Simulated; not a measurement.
# Simulated STM of V(100)-c(2x2)-Na, hollow site, part 2 of 3

Aim: Tersoff-Hamann images and vacuum spectra of V(100)-c(2x2)-Na, hollow site.

Plane-wave DFT, PBE, built-in PAW (the session's first sound run).

So far, work function, upper face (eV): step 2 (relaxation) 2.29.

### 3. Images and spectra

This step: plane-wave DFT, PBE, built-in PAW; Tersoff-Hamann images.

In the Tersoff-Hamann model the current follows the density of the states between the Fermi level and the bias, at the tip's place. That density is a faint tail, so the mesh is dense, empty bands are added and converged tightly, and narrow windows give the spectrum.

Contents of input.yaml:

```yaml
crystal:
  lattice:
    - [4.2709249584, 0.0, 0.0]
    - [0.0, 4.2709249584, 0.0]
    - [0.0, 0.0, 25.4941686984]
  atoms:
    - { symbol: V, position: [0.0, 0.0, 0.3334095769] }
    - { symbol: V, position: [0.5, 0.5, 0.3334095769] }
    - { symbol: V, position: [0.0, 0.5, 0.3926388077] }
    - { symbol: V, position: [0.5, 0.0, 0.3926388077] }
    - { symbol: V, position: [0.0, 0.0, 0.4499213821] }
    - { symbol: V, position: [0.5, 0.5, 0.4499213821] }
    - { symbol: V, position: [0.0, 0.5, 0.5096596704] }
    - { symbol: V, position: [0.5, 0.0, 0.5100969323] }
    - { symbol: V, position: [0.0, 0.0, 0.5598712488] }
    - { symbol: V, position: [0.5, 0.5, 0.5598712488] }
    - { symbol: Na, position: [0.5, 0.0, 0.6591277303] }
kpoints:
  mp_grid: { grid: [14, 14, 1] }
hamiltonian:
  xc: pbe
scf:
  occupations: { method: fermi_dirac, width: 0.05 }
  convergence: { dr2_threshold: 1.0e-09 }
  n_extra_bands: 23
efield:
  axis: 3
  dipole_correction: true
  ramp_position: 0.97
  ramp_width: 0.06
output:
  band_densities:
    - { e_range: [-0.1, 0] }
    - { e_range: [-0.5, 0] }
    - { e_range: [-1.0, 0] }
    - { e_range: [0, 0.1] }
    - { e_range: [0, 0.5] }
    - { e_range: [0, 1.0] }
    - { e_range: [-2.0, -1.8] }
    - { e_range: [-1.8, -1.6] }
    - { e_range: [-1.6, -1.4] }
    - { e_range: [-1.4, -1.2] }
    - { e_range: [-1.2, -1.0] }
    - { e_range: [-1.0, -0.8] }
    - { e_range: [-0.8, -0.6] }
    - { e_range: [-0.6, -0.4] }
    - { e_range: [-0.4, -0.2] }
    - { e_range: [-0.2, 0.0] }
    - { e_range: [0.0, 0.2] }
    - { e_range: [0.2, 0.4] }
    - { e_range: [0.4, 0.6] }
    - { e_range: [0.6, 0.8] }
    - { e_range: [0.8, 1.0] }
    - { e_range: [1.0, 1.2] }
    - { e_range: [1.2, 1.4] }
    - { e_range: [1.4, 1.6] }
    - { e_range: [1.6, 1.8] }
    - { e_range: [1.8, 2.0] }
  band_residual_tolerance: 0.0001
  dos: { projected: true, e_range: [-5, 4] }
  write_potential: true
  write_density: true
  volumetric_format: npy
```

The run is started by

```console
$ dft run input.yaml --threads 4 --pin off --max-ram 6144MiB --backend cpu --events-out ev --progress --plain --runs-dir out
```

Numbers of over 12 decimals in the logs are rounded to 6 here.

Output:

```text
[...]
Crystal: 11 atoms, lattice volume = 465.034 Å³
Basis set: ecut = 420 eV, 9029 PW (Γ)
Bands: 93, of which v1, the nominal top of the filled ones, is band 70 counted from 1 (69 counted from 0)
Symmetry: 8 space group operations
[...]
k-points: 36 of 196
[...]
SCF iter   1: F=—  HF=-30605.334949 eV  |F-HF|=—  |Δ(HF+E_count)|=         —  Δρ=1.44e-2  dr2=6.81e0  ethr=1.77e-3  p=0.210 e·Å  D=8.17e-2 V/Å  ΔV_dip=-2.08 eV  dr2_dipole=2.36e0  V_vac-E_F(+/−)=1.81/3.89 eV  ⟨swp⟩=8.5  Hψ=13795  notcnv=0  defer=44
[...]
SCF iter  12: F=-30605.225904 eV  HF=-30605.225904 eV  |F-HF|=6.40e-10  |Δ(HF+E_count)|=   6.89e-9  Δρ=1.96e-7  dr2=2.99e-10  ethr=1.00e-12  p=0.160 e·Å  D=6.23e-2 V/Å  ΔV_dip=-1.59 eV  dr2_dipole=3.98e-11  V_vac-E_F(+/−)=2.28/3.87 eV  ⟨swp⟩=17.1  Hψ=12164  notcnv=0
SCF 1 converged in 12 iterations: F = -30605.225904 eV  dr2 = 2.99e-10
[...]
NSCF: frozen V_eff on 36 k-points
efield: sawtooth ramp at fractional position 0.9700 (kept from the solve that this one continues, or follows in the run), width 0.0600; the density the first Hamiltonian is built on has a dipole p = 0.160 e·Å; the dipole correction subtracts the counter field D = 6.23e-2 V/Å, which shifts the + side's vacuum level by -1.59 eV against the − side's; the planar-averaged density in the ramp window peaks in size at 4.4e-6 e/Å³
[...]
SCF converged after 12 iterations
Free energy (F): -30605.225904 eV
[...]
Internal energy: -30605.112727 eV  (E = F + TS)
E sigma→0 (E₀):  -30605.169315 eV
Entropy (-TS):   -0.113177 eV (-10.289 meV/atom)
Fermi energy:    3.146640 eV
Dipole field:    D = 0.062253 V/Å  (p = 0.159987 e·Å, saw-weighted, corrected)
Work function:   Φ+ = 2.2800 eV   Φ− = 3.8671 eV
[...]
--- Band table (eV; the first three rows and the last of 36) ---
  k-point 0: bands = [... 66 lower, 3.1538, 3.3209, 3.3819, 3.3819, 3.5409, 3.5409, 3.7710, 3.7710, ... 19 higher]
  k-point 1: bands = [... 66 lower, 3.1319, 3.2144, 3.3577, 3.4317, 3.4805, 3.4987, 3.6836, 3.7184, ... 19 higher]
  k-point 2: bands = [... 66 lower, 3.0164, 3.0723, 3.2402, 3.3413, 3.4473, 3.5153, 3.6685, 3.6743, ... 19 higher]
  k-point 35: bands = [... 66 lower, 2.8125, 2.8125, 2.8550, 2.8550, 3.4995, 3.5673, 3.7587, 3.7587, ... 19 higher]
--- Band densities, each state counted as filled ---
  window                                       electrons  max residual (eV)  cut levels
  e_range: [-0.1, 0]                            1.510204             5.2e-6           0
  e_range: [-0.5, 0]                            7.765306             5.2e-6           0
  e_range: [-1, 0]                             17.826531             5.2e-6           0
  e_range: [0, 0.1]                             1.193878             1.8e-5           0
  e_range: [0, 0.5]                             8.367347             5.0e-5           0
  e_range: [0, 1]                              16.173469             5.0e-5           0
  e_range: [-2, -1.8]                           2.714286             2.7e-6           0
  e_range: [-1.8, -1.6]                         2.040816             3.0e-6           0
  e_range: [-1.6, -1.4]                         2.571429             3.1e-6           0
  e_range: [-1.4, -1.2]                         3.091837             3.0e-6           0
  e_range: [-1.2, -1]                           5.234694             3.0e-6           0
  e_range: [-1, -0.8]                           5.163265             1.0e-6           0
  e_range: [-0.8, -0.6]                         3.214286             2.5e-6           0
  e_range: [-0.6, -0.4]                         3.540816             3.0e-6           0
  e_range: [-0.4, -0.2]                         3.173469             3.0e-6           0
  e_range: [-0.2, 0]                            2.734694             5.2e-6           0
  e_range: [0, 0.2]                             2.428571             5.0e-5           0
  e_range: [0.2, 0.4]                           3.846939             4.4e-5           0
  e_range: [0.4, 0.6]                           4.663265             4.7e-5           0
  e_range: [0.6, 0.8]                           2.673469             3.4e-5           0
  e_range: [0.8, 1]                             2.561224             3.4e-5           0
  e_range: [1, 1.2]                             2.326531             3.2e-5           0
  e_range: [1.2, 1.4]                           4.020408             3.5e-5           0
  e_range: [1.4, 1.6]                           3.551020             3.1e-5           0
  e_range: [1.6, 1.8]                           2.989796             2.3e-5           0
  e_range: [1.8, 2]                             2.979592             1.1e-6           0
```

Elapsed: 66 s, on 4 threads of Intel Xeon Platinum 8559C (Emerald Rapids), shared host; peak memory 2.3 GiB; 4.2 min of CPU time.

In the SCF lines HF is the Harris–Foulkes energy and dr2 the Hartree energy of the density residual, in eV; the loop may stop once dr2 is under the threshold and the program's other checks hold. Hψ counts applications of the Hamiltonian.

Numbers from this step:

- energy at zero smearing: -30605.1693 eV
- work function, upper face: 2.280 eV
- work function, lower face: 3.867 eV
- dipole along the normal: 0.1600 e·Å
- decay constant at -0.1 V: 0.8256 Å⁻¹
- decay constant at -0.5 V: 0.8096 Å⁻¹
- decay constant at -1 V: 0.8281 Å⁻¹
- decay constant at +0.1 V: 0.7555 Å⁻¹
- decay constant at +0.5 V: 0.7371 Å⁻¹
- decay constant at +1 V: 0.5524 Å⁻¹
- step between the vacuum levels: -1.587 eV

Tip height over the top atom over a1 and a2. Constant current at the density 1.789e-03 e/Å^3, sample bias +1 V.

Values in Å, 12 rows by 16 columns, each cell a mean:
```
3.49 3.50 3.51 3.54 3.56 3.58 3.59 3.60 3.61 3.60 3.59 3.57 3.55 3.53 3.51 3.49
3.47 3.48 3.50 3.52 3.54 3.56 3.58 3.59 3.59 3.59 3.57 3.55 3.53 3.51 3.49 3.48
3.44 3.45 3.47 3.49 3.51 3.53 3.55 3.56 3.56 3.56 3.54 3.53 3.50 3.48 3.46 3.45
3.41 3.42 3.44 3.46 3.48 3.51 3.52 3.53 3.54 3.53 3.52 3.50 3.47 3.45 3.43 3.41
3.38 3.39 3.41 3.43 3.45 3.48 3.50 3.51 3.51 3.50 3.49 3.47 3.44 3.42 3.40 3.38
3.36 3.37 3.39 3.42 3.44 3.46 3.48 3.49 3.50 3.49 3.48 3.45 3.43 3.40 3.38 3.37
3.37 3.38 3.39 3.42 3.44 3.47 3.49 3.50 3.50 3.49 3.48 3.46 3.43 3.41 3.39 3.37
3.39 3.40 3.42 3.44 3.46 3.49 3.51 3.52 3.52 3.51 3.50 3.48 3.45 3.43 3.41 3.39
3.42 3.43 3.45 3.47 3.50 3.52 3.53 3.55 3.55 3.54 3.53 3.51 3.48 3.46 3.44 3.43
3.46 3.46 3.48 3.50 3.53 3.55 3.56 3.57 3.58 3.57 3.56 3.54 3.51 3.49 3.47 3.46
3.48 3.49 3.51 3.53 3.55 3.57 3.59 3.60 3.60 3.59 3.58 3.56 3.54 3.52 3.50 3.49
3.50 3.50 3.52 3.54 3.56 3.58 3.60 3.61 3.61 3.60 3.59 3.57 3.55 3.53 3.51 3.50
```
Columns: a1 from 0 to 0.967; rows upwards: a2 from 0 to 0.967.

Tip height over the top atom over a1 and a2. Constant current at the density 5.091e-05 e/Å^3, sample bias -0.1 V.

Values in Å, 12 rows by 16 columns, each cell a mean:
```
3.49 3.50 3.51 3.53 3.56 3.57 3.59 3.60 3.60 3.60 3.58 3.57 3.55 3.52 3.51 3.50
3.48 3.48 3.50 3.52 3.54 3.56 3.58 3.59 3.59 3.58 3.57 3.55 3.53 3.51 3.49 3.48
3.45 3.45 3.47 3.49 3.51 3.53 3.55 3.56 3.56 3.56 3.54 3.52 3.50 3.48 3.46 3.45
3.42 3.42 3.44 3.46 3.48 3.51 3.52 3.53 3.53 3.53 3.51 3.50 3.47 3.45 3.43 3.42
3.39 3.39 3.41 3.43 3.46 3.48 3.50 3.51 3.51 3.50 3.49 3.47 3.45 3.42 3.40 3.39
3.37 3.38 3.40 3.42 3.44 3.47 3.48 3.50 3.50 3.49 3.48 3.46 3.43 3.41 3.39 3.37
3.38 3.38 3.40 3.42 3.45 3.47 3.49 3.50 3.50 3.49 3.48 3.46 3.44 3.41 3.39 3.38
3.40 3.40 3.42 3.44 3.47 3.49 3.51 3.52 3.52 3.51 3.50 3.48 3.46 3.43 3.41 3.40
3.43 3.44 3.45 3.47 3.50 3.52 3.53 3.54 3.55 3.54 3.53 3.51 3.49 3.46 3.44 3.43
3.46 3.47 3.48 3.50 3.52 3.54 3.56 3.57 3.57 3.57 3.55 3.54 3.51 3.49 3.47 3.46
3.48 3.49 3.51 3.53 3.55 3.57 3.58 3.59 3.59 3.59 3.58 3.56 3.54 3.52 3.50 3.49
3.50 3.50 3.52 3.54 3.56 3.58 3.59 3.60 3.61 3.60 3.59 3.57 3.55 3.53 3.51 3.50
```
Columns: a1 from 0 to 0.967; rows upwards: a2 from 0 to 0.967.

Tip height over the top atom over a1 and a2. Constant current at the density 1.297e-04 e/Å^3, sample bias -0.5 V.

Ten even steps from '_' (3.39 Å) to '@' (3.59 Å), each cell a mean:
```
++++++++******####%%%%@@@@@@@@@@@@@@@@@@%%%%####******++++++
====++++++****####%%%%%%@@@@@@@@@@@@@@%%%%%%####****++++++==
======++++++****####%%%%%%@@@@@@@@@@%%%%%%####****++++++====
----======++++****####%%%%%%%%%%%%%%%%%%####****++++======--
--------====++++****########%%%%%%########****++++====------
::::::------====++++****##############****++++====------::::
......::::----====++++******************++++====----::::....
........::::----====++++++**********++++++====----::::......
______......::::--======++++++++++++++======--::::......____
________....::::----======++++++++++======----::::....______
__________....::----======++++++++++======----::....________
________....::::----======++++++++++======----::::....______
________....::::----====++++++++++++++====----::::....______
____......::::----====++++++******++++++====----::::......__
......::::::--====++++++**************++++++====--::::::....
::::::::----====++++******##########******++++====----::::::
----------====++++****##################****++++====--------
------====++++****######%%%%%%%%%%%%%%######****++++====----
========++++****####%%%%%%%%@@@@@@%%%%%%%%####****++++======
====++++++****####%%%%%%@@@@@@@@@@@@@@%%%%%%####****++++++==
++++++++++****####%%%%@@@@@@@@@@@@@@@@@@%%%%####****++++++++
++++++++******####%%%%@@@@@@@@@@@@@@@@@@%%%%####******++++++
```
Columns: a1 from 0 to 0.967; rows upwards: a2 from 0 to 0.967.

Tip height over the top atom over a1 and a2. Constant current at the density 1.619e-04 e/Å^3, sample bias -1 V.

Ten even steps from '0' (3.39 Å) to '9' (3.59 Å), each cell a mean:
```
555556677889999999998877665555
445556677888999999988877665554
444455667788899999888776655444
334445566777888888877766554443
333344556667778887776665544333
222233445566777777766554433222
111223344555666666655544332211
111112234455566666555443221111
000111223344555555544332211100
000011223344455555444332211000
000001123344455555444332110000
000011223344455555444332211000
000011223344555555544332211000
001112233445555655554433221110
111222334455666666655443322211
222233445566677777666554433222
233334455667777777776655443333
333445566777888888877766554433
444455667778889998887776655444
445556677788999999988777665554
555556677889999999998877665555
555566677889999999998877666555
```
Columns: a1 from 0 to 0.967; rows upwards: a2 from 0 to 0.967.

Density over a1 and a2. Constant height 3.5 Å over the top atom, sample bias +0.1 V.

Ten even steps from '0' (2.36 × 1e-5 e/Å³) to '9' (3.29 × 1e-5 e/Å³), each cell a mean:
```
444455667788999999988776655444
444455667788999999988776655444
334445566778889998887766554443
333344556677788888777665544333
222333445566777777766554433322
222223344556666666665544332222
111122333445556665554433322111
001112223344555555544332221110
000011122334444544443322111000
000001122333444444433322110000
000001122233444444433222110000
000001122333444444433322110000
000011122334444444443322111000
000111223344455555444332211100
111122233445556665554433222111
112223334455666666655443332221
222233445566777777766554433222
333334455667788888776655443333
333444556778888888887765544433
444455567788899999888776555444
444455667788999999988776655444
444555667889999999998876655544
```
Columns: a1 from 0 to 0.967; rows upwards: a2 from 0 to 0.967.

The local density of states 4 A over the top atom by energy, zero at the Fermi level; values in e/(Å³ eV):

```tsv
energy (eV)	mean over the cell	over Na (atom 11)	over V (atom 9)
-1.90	1.9e-6	2.3e-6	1.9e-6
-1.70	1.5e-6	1.9e-6	1.5e-6
-1.50	2.7e-6	3.7e-6	2.6e-6
-1.30	1.5e-4	1.6e-4	1.5e-4
-1.10	1.7e-4	1.9e-4	1.7e-4
-0.90	2.8e-5	3.2e-5	2.7e-5
-0.70	2.3e-5	2.6e-5	2.3e-5
-0.50	5.4e-5	6.1e-5	5.4e-5
-0.30	6.5e-5	7.2e-5	6.5e-5
-0.10	1.9e-4	2.1e-4	1.9e-4
-0.05	2.3e-4	2.6e-4	2.2e-4
0.05	1.3e-4	1.5e-4	1.3e-4
0.10	1.6e-4	1.9e-4	1.6e-4
0.30	1.0e-4	1.2e-4	1.0e-4
0.50	0.00115	0.00126	0.00115
0.70	9.0e-4	9.9e-4	9.0e-4
0.90	0.00289	0.00316	0.00288
1.10	0.00130	0.00140	0.00130
1.30	0.00351	0.00384	0.00351
1.50	0.00173	0.00195	0.00172
1.70	0.00256	0.00304	0.00254
1.90	0.00243	0.00296	0.00241
```

States from 0 to 0.5 eV. The planar mean of the window's density by height over the top atom:

```tsv
height over the top atom (Å)	planar mean of the window's density (e/Å³)
1.50	0.00222
1.75	0.00174
2.00	0.00132
2.25	9.8e-4
2.50	7.1e-4
2.75	5.1e-4
3.00	3.6e-4
3.25	2.5e-4
3.50	1.8e-4
3.75	1.2e-4
4.00	8.6e-5
4.25	5.9e-5
4.50	4.1e-5
4.75	2.8e-5
5.00	1.9e-5
5.25	1.3e-5
5.50	8.7e-6
5.75	5.9e-6
6.00	3.9e-6
6.25	2.7e-6
6.50	1.8e-6
6.75	1.2e-6
7.00	8.0e-7
```

Projected DOS per atom over height of the atomic layer and energy from the Fermi level. Layers: V2 V2 V2 V2 V2 Na from below.

Values in states/eV, 22 rows by 6 columns, each cell a mean:
```
1.05 2.31 2.37 2.24 1.09 0.29
1.60 1.82 1.31 1.12 0.80 0.29
3.14 1.38 1.27 0.87 1.91 0.28
1.94 0.57 1.14 0.50 1.79 0.39
2.14 0.59 0.94 0.45 2.14 0.48
3.39 1.06 1.03 0.89 3.35 0.39
2.25 1.04 0.90 0.94 1.34 0.41
1.92 1.24 1.06 1.30 1.38 0.22
2.05 1.41 1.63 1.33 1.57 0.20
2.55 2.11 2.26 2.04 2.50 0.36
1.52 1.66 1.69 1.84 2.20 0.91
1.15 1.19 0.70 1.18 1.23 0.09
1.15 1.50 1.09 1.34 1.21 0.05
1.55 1.55 1.33 1.25 1.15 0.10
0.67 1.06 1.35 1.40 1.17 0.13
0.55 0.98 1.22 1.12 0.84 0.13
0.44 0.52 0.77 0.58 0.47 0.13
0.15 0.26 0.27 0.28 0.17 0.02
0.17 0.26 0.23 0.25 0.18 0.02
0.14 0.21 0.17 0.20 0.16 0.02
0.14 0.19 0.15 0.18 0.15 0.02
0.09 0.14 0.13 0.13 0.10 0.01
```
Columns: height of the atomic layer (Å) from 8.5 to 16.8 (not evenly spaced); rows upwards: energy from the Fermi level (eV) from -4.97 to 2.17.

Band density in the ca plane at fractional y = 0.000, with atoms of V and Na within 0.2 Å of it.

Values in units of 1e-2 Å⁻³, 6 rows by 16 columns, each cell a mean:
```
2.3 5.5 0.4 1.5 2.6 0.3 3.9 3.0 0.3 0.2 0.1 0.0 0.0 0.0 0.0 0.0
0.4 0.8 0.8 0.7 0.5 1.0 1.3 0.6 0.2 0.1 0.1 0.1 0.0 0.0 0.0 0.0
0.2 0.4 4.9 1.5 0.5 5.7 1.5 0.3 0.1 0.2 0.1 0.1 0.0 0.0 0.0 0.0
0.2 0.5 3.5 1.3 0.5 4.1 1.4 0.4 0.1 0.1 0.1 0.1 0.0 0.0 0.0 0.0
0.6 1.3 0.5 0.7 0.7 0.6 1.5 0.9 0.2 0.2 0.1 0.1 0.0 0.0 0.0 0.0
3.1 8.1 0.4 1.9 3.8 0.3 5.2 4.0 0.3 0.2 0.1 0.0 0.0 0.0 0.0 0.0
```
Columns run along c (16.0 Å, from fractional 0.30 to 0.92 of the cell), rows up along a (4.3 Å). Atoms in or near the plane, at fractional coordinates: V at (0.33, 0.00), V at (0.39, 0.50), V at (0.45, 0.00), V at (0.51, 0.50), V at (0.56, 0.00), Na at (0.66, 0.50).

Band density in the ca plane at fractional y = 0.000, with atoms of V and Na within 0.2 Å of it.

Ten steps, logarithmic in the rise over the least value, from '0' (0.00 Å⁻³) to '9' (0.81 Å⁻³), each cell a mean:
```
46898532247873223588632111100000000000000000
34565433345553223466421111100000000000000000
22333333333333334444321110000000000000000000
12223456543334566433211100000000000000000000
11122478742223787422111001100000000000000000
11122379732222798412111001100000000000000000
11222467643234677532211000000000000000000000
22233344443333444443211100000000000000000000
23444433334443333455321111000000000000000000
35787532346763223577532111100000000000000000
47998632237873223689632111100000000000000000
```
Columns run along c (16.0 Å, from fractional 0.30 to 0.92 of the cell), rows up along a (4.3 Å). Atoms in or near the plane, at fractional coordinates: V at (0.33, 0.00), V at (0.39, 0.50), V at (0.45, 0.00), V at (0.51, 0.50), V at (0.56, 0.00), Na at (0.66, 0.50).

Band density in the ca plane at fractional y = 0.000, with atoms of V and Na within 0.2 Å of it.

Ten steps, logarithmic in the rise over the least value, from '0' (0.0 Å⁻³) to '9' (1.6 Å⁻³), each cell a mean:
```
36898533347874334688742111000000000000000000
24565433345654334566432111000000000000000000
22334344444333334444321110000000000000000000
12233466543334566433211100000000000000000000
12223478743224788522211001100000000000000000
12222489742223798422211001100000000000000000
12223477643234677532211100000000000000000000
22233445443334444443211100000000000000000000
23444433344443333455321110000000000000000000
35786533346764334577632111000000000000000000
46998643248973234699742111000000000000000000
```
Columns run along c (16.0 Å, from fractional 0.30 to 0.92 of the cell), rows up along a (4.3 Å). Atoms in or near the plane, at fractional coordinates: V at (0.33, 0.00), V at (0.39, 0.50), V at (0.45, 0.00), V at (0.51, 0.50), V at (0.56, 0.00), Na at (0.66, 0.50).

By hand: a state at energy E under a flat barrier decays with κ = 0.512 √(barrier in eV) Å⁻¹. For the window at +0.1 V the mean barrier is 2.28 − (+0.05) = 2.23 eV, so κ = 0.77 Å⁻¹ for states at the zone centre; the fit gives 0.76 Å⁻¹. The two agree.

Over the biases and setpoints the corrugation runs from 0.20 to 0.25 Å.

(Continued in part 3 of 3.)

[Logs are printed without paths, hosts, clocks, repeated set-up lines and the standing remarks that a program may print on its own settings, such as how far it seeks lower states.]

[Hosts, paths, dates, database ids (printed as entryN), source tags and the programs' standing remarks are cut or masked in the printed files.]
